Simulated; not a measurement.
# BiN (built on the sites of a database entry of SbAs): following an unstable mode, part 2 of 2

Aim: this structure of BiN (built on the sites of a database entry of SbAs) is to be tested for unstable modes, and one is followed downhill.

DFT RPBE, scalar-relativistic, plane waves, PAW.

So far. Step 5 (Energy along the mode, all amplitudes (two of the runs …): The lowest of the steps tried is at 0.32 Å, 25.0 meV/atom below the parent; the bottom of the well need not coincide with a step. Step 7 (The new phase in its own primitive cell): The largest force component left is 0.15 meV/Å and the pressure is 0.003 GPa, within the tolerances set. The cell now holds 26.59 Å³/atom. The relaxed cell has a = 3.544, c = 8.467 Å (conventional setting).

The structure was built from a prototype and need not be the compound's stable phase.

In doubt: the program warns that the response may not be converged on this k-mesh (step 8), which bears on the force constants and all frequencies.

**8. Modes of the new phase, k-mesh 8×8×4, occupations fixed**

A relaxed structure may still be a saddle point, so its zone-centre modes are computed. The response to a homogeneous field gives the Born charges and the dielectric tensor, and its change with displacement the Raman tensors.

Contents of input.yaml:

```yaml
crystal:
  lattice:
    - [3.5444420784, 0.0, 0.0]
    - [0.0, 3.5444420784, 0.0]
    - [0.0, 0.0, 8.4674985867]
  atoms:
    - { symbol: Bi, position: [0.0, 0.5, 0.8443400708] }
    - { symbol: Bi, position: [0.5, 0.0, 0.1556599292] }
    - { symbol: "N", position: [0.0, 0.5, 0.1044205574] }
    - { symbol: "N", position: [0.5, 0.0, 0.8955794426] }
kpoints:
  mp_grid: { grid: [8, 8, 4] }
hamiltonian:
  xc: rpbe
scf:
  occupations: { method: fixed }
output:
  eigenvalues: true
phonons:
  method: dfpt
  dielectric: true
  rigid_motions: translations
  raman: true
```

Launch:

```console
$ dft run input.yaml --threads 4 --pin off --max-ram 7168MiB --backend cpu --events-out ev --progress --plain --runs-dir out
```

It took 5.4 min on 4 threads of Arm Neoverse V1, shared host; peak memory 1.7 GiB; 21 min of CPU time.

This step gave:

```
sum-rule residual before enforcement                    : 2.88e-5 eV/Å²
miss of the charge sum rule                             : 0.02130 e
estimated error of the dielectric tensor                : 0.1009
estimated error of the Born charges                     : 0.06638 e
point group                                             : 4/mmm
highest optical mode at the zone centre (no LO-TO term) : 528.0 cm⁻¹
lowest optical zone-centre mode                         : -194.1 cm⁻¹
mean high-frequency dielectric constant                 : 11.65
largest Born charge (third of the trace)                : 4.169 e
top of the zone-centre spectrum with the field          : 533.8 cm⁻¹
```

Without the LO-TO term. Patterns of degenerate modes are one choice out of their space. Modes at Γ, with each element's share of the kinetic energy (negative means imaginary):

```tsv
mode	frequency (cm⁻¹)	symmetry	Bi %	N %
1	-194.1	Eu	6	94
2	-194.1	Eu	6	94
3	0.0	acoustic	94	6
4	0.0	acoustic	94	6
5	0.0	acoustic	94	6
6	13.1	Eg	100	0
7	13.1	Eg	100	0
8	139.3	A1g	99	1
9	324.9	Eg	0	100
10	324.9	Eg	0	100
11	523.5	A1g	1	99
12	528.0	A2u	6	94
```

Displacements in mode 1 (-194.1 cm⁻¹), the largest set to 1:
```
Bi1 -0.07  0.00  0.00
Bi2 -0.07  0.00  0.00
N3   1.00  0.00  0.00
N4   1.00  0.00  0.00
```

Displacements in mode 6 (13.1 cm⁻¹), the largest set to 1:
```
Bi1 -1.00 -0.11  0.00
Bi2  1.00  0.11  0.00
N3  -0.23 -0.02  0.00
N4   0.23  0.02  0.00
```

Optical modes at the zone centre, without and with the macroscopic field of the longitudinal modes; each column is sorted by frequency, so a row need not hold one and the same mode. Modes with and without the field, by row:

```tsv
rank among optical modes	no field (cm⁻¹)	q along (1, 0, 0) (cm⁻¹)	q along (0, 0, 1) (cm⁻¹)
1	-194.1	-194.1	-194.1
2	-194.1	13.1	-194.1
3	13.1	13.1	13.1
4	13.1	139.3	13.1
5	139.3	324.9	139.3
6	324.9	324.9	324.9
7	324.9	347.9	324.9
8	523.5	523.5	523.5
9	528	528	533.8
```

Born charge (rows field, columns displacement) (e), principal values of the symmetric part by kind of site:

```tsv
atom	atoms with these values	low	middle	high	mean
Bi1	2	0.52	5.99	5.99	4.17
N3	2	-5.99	-5.99	-0.52	-4.17
```

In full for Bi1:

```
5.99 0.00 0.00
0.00 5.99 0.00
0.00 0.00 0.52
```

High-frequency dielectric tensor:

```
15.95  0.00  0.00
 0.00 15.95  0.00
 0.00  0.00  3.06
```

Transverse modes; imaginary modes are left out. Lines of the infrared spectrum (strongest = 100):

```tsv
position (cm⁻¹)	label	relative intensity
13	Eg	0.0
139	A1g	0.0
325	Eg	0.0
523	A1g	0.0
528	A2u	100
```

Activity x (w_L - w)^4 (n + 1)/w, 532 nm, 300 K; imaginary modes are left out; the tensors are static ones, while 532 nm light lies above the computed direct gap, where resonance would change the heights; modes without the macroscopic field alone. Raman lines, with heights relative to the strongest:

```tsv
position (cm⁻¹)	label	relative intensity
13	Eg	3.4
139	A1g	71
325	Eg	0.3
523	A1g	100
528	A2u	0.0
```

Before it was imposed, the acoustic sum rule was missed by 2.9e-5 eV/Å² and the charge sum rule by 0.021 e. Small misses are needed for a sound result but don't prove that mesh and cutoff are converged. The lowest optical mode is imaginary, 194.1i cm⁻¹, so the energy falls along it.

The log warns of the k mesh: “the force constants stand on the 8×8×4 k-mesh, whose period is 9.20 times the interband length at k = (0.0000, 0.3750, -0.5000), direct gap 1.190 eV, under 14: take them and everything formed from them as unconverged”.

**9. The phases reached**

The phases reached along the modes that were followed are set side by side.

Energies are those of the first relaxation, on the mesh of the frozen mode; space group, volume and gap are those of the last relaxation. Phases, by row:

```tsv
mode frozen in	space group	energy from parent (meV/atom)	volume (Å³/atom)	gap on mesh (eV)	lowest zone-centre optical mode (cm⁻¹)	largest shift (Å)
parent	Fm-3m	0	17.39	0.16	–	–
q = (0, 0, 0), 229i cm⁻¹	I4mm	-58.4	18.27	0.759	115	0.247
q = (0, 0, 0), 229i cm⁻¹	R3m	-76.8	19	0.262	249.5	0.3
q = (0, 0, 0), 229i cm⁻¹	Imm2	-72.03	18.84	0.187	154.6	0.296
q = (0, -0.5, -0.5), 178i cm⁻¹	P4/nmm	-154.1	26.59	1.19	-194.1	1.215
```

**10. What came out**

```yaml
unstable_mode_of_the_parent: q = (0, -0.5, -0.5), 178i cm⁻¹
depth_at_the_lowest_point_sampled: 25.0 meV/atom
largest_atomic_shift_at_that_point: 0.32 Å
space_group_reached_within_0p01_a: P4/nmm
energy_gained_over_the_parent_first_relaxation_on_the_mesh_of_the_frozen_mode: 154 meV/atom
volume_per_atom_phase_reached: 26.6 Å³
gap_on_the_k_mesh_phase_reached: 1.19 eV
lowest_optical_zone_centre_mode_phase_reached: -194 cm⁻¹
highest_optical_mode_at_the_zone_centre_no_lo_to_term_phase_reached: 528 cm⁻¹
```

Along this mode the structure falls into P4/nmm, 154 meV/atom below the parent. At the parent's cell the well is 24.95 meV/atom deep on the steps tried, with its lowest point at a shift of 0.32 Å. Relaxing atoms and cell changes the gain by +129.18 meV/atom against the lowest step (energies at zero smearing). Most of the total comes from this relaxation. The new phase still has an imaginary mode at the zone centre of its cell, so it is a saddle point on the way to a lower structure. Of the 4 patterns followed to their end from this parent, this one reaches the lowest energy. Each path keeps the symmetry of its pattern, so a lower phase may lie along a pattern not tried. With the field response the log warns that the k mesh is coarse for the force constants too, so the frequencies may not be converged. The relaxed cell left the space group of the starting entry, even within 0.1 Å, so it may not be the phase that the entry, or a measurement on it, describes. Where the field response was not run the interpolation lacks the dipole term, so the LO-TO splitting is missing from branches, density of states and sums. Spin-orbit coupling is left out, which can matter for the heavy elements here. A phonon run warned that its eigensolver left some bands unconverged in a pass. The starting cell was built on a prototype and not taken from a measurement, so the phase need not exist.

[Logs are printed without paths, hosts, clocks, repeated set-up lines and the standing remarks that a program may print on its own settings, such as how far it seeks lower states.]

[Hosts, paths, dates, database ids (printed as entryN), source tags and the programs' standing remarks are cut or masked in the printed files.]
